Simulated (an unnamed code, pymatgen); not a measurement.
## From a powder pattern to the unit cell

A single-phase powder gives the lines below with Cu Kα1 X-rays, λ = 1.54056 Å. It contains Ba, Cu, Cl and S.

Simulated with pymatgen: kinematic powder X-ray diffraction, neutral independent atoms without anomalous dispersion, Lorentz-polarisation factor of an unpolarised beam without monochromator; no thermal factor. Listed are lines of intensity 0.1 or more between 0° and 75°, the first 28.

```
2θ (°)      I
 9.572   10.8
19.211    0.1
21.789   70.9
27.527   24.0
27.754    6.0
28.989    5.8
29.421    3.0
33.976  100.0
35.196   35.8
38.989    9.9
39.655   47.3
40.566    0.5
40.888    1.4
43.967    6.2
44.421    0.2
45.696   20.7
48.531    0.9
48.951    9.0
49.310    1.8
49.863    5.5
53.527    4.2
54.049   20.1
56.827   12.6
57.329   15.2
57.525   12.7
58.272    0.5
60.683    4.8
61.045    0.1
```

Find the lattice, the cell and the symmetry.

The lines index on tetragonal axes, where 1/d² = (h² + k²)/a² + l²/c². Least squares over the listed lines gives 1/a² = 0.048475 and 1/c² = 0.011731 Å⁻².

```
2θ (°)  1/d² obs  hkl  1/d² calc
 9.572   0.01173  001    0.01173
19.211   0.04693  002    0.04693
21.789   0.06020  101    0.06021
27.527   0.09540  102    0.09540
27.754   0.09695  110    0.09695
28.989   0.10558  003    0.10558
29.421   0.10868  111    0.10868
33.976   0.14387  112    0.14388
35.196   0.15406  103    0.15406
38.989   0.18770  004    0.18770
39.655   0.19390  200    0.19390
40.566   0.20254  113    0.20253
40.888   0.20563  201    0.20563
43.967   0.23618  104    0.23618
```

(The table shows the first 14 lines; the rest index alike.) Cell: a = 4.5419 Å, c = 9.2326 Å; volume 190.5 Å³.

In the true structure no condition holds for general hkl: the lattice is primitive. Further conditions: hk0: h+k=2n (conditions on zones mark glide planes, those on rows screw axes). Absences alone leave P4/n and P4/nmm; intensities must choose among them.

The lines alone don't give the cell's content. In the model, 2 formula units of BaCuSCl fill the cell, 23.8 Å³ a site, density 4.68 g/cm³.

The pattern was computed from this structure, BaCuSCl, P4/nmm (no. 129, origin choice 1):

```
site  atom    x  y       z
  2c    Ba  1/2  0  0.2199
  2b    Cu    0  0     1/2
  2a    Cl    0  0       0
  2c     S  1/2  0  0.6114
```

A made-up structure: cell and coordinates come from a PBE relaxation of a made-up starting structure.

What the underlying runs cost (BaCuSCl), all on 4 threads of Arm Neoverse V1, shared host:

| program | run | level | atoms | k-mesh | cutoff | wall time |
| --- | --- | --- | --- | --- | --- | --- |
| pymatgen | X-ray powder pattern | – | – | – | – | 1.4 s |
| unnamed code | cell relaxation | PBE, spin-polarised | 8 | 6×6×3 | 420 eV | 56 s |

[Logs are printed without paths, hosts, clocks, repeated set-up lines and the standing remarks that a program may print on its own settings, such as how far it seeks lower states.]

[A formula made up here can match a known compound.]
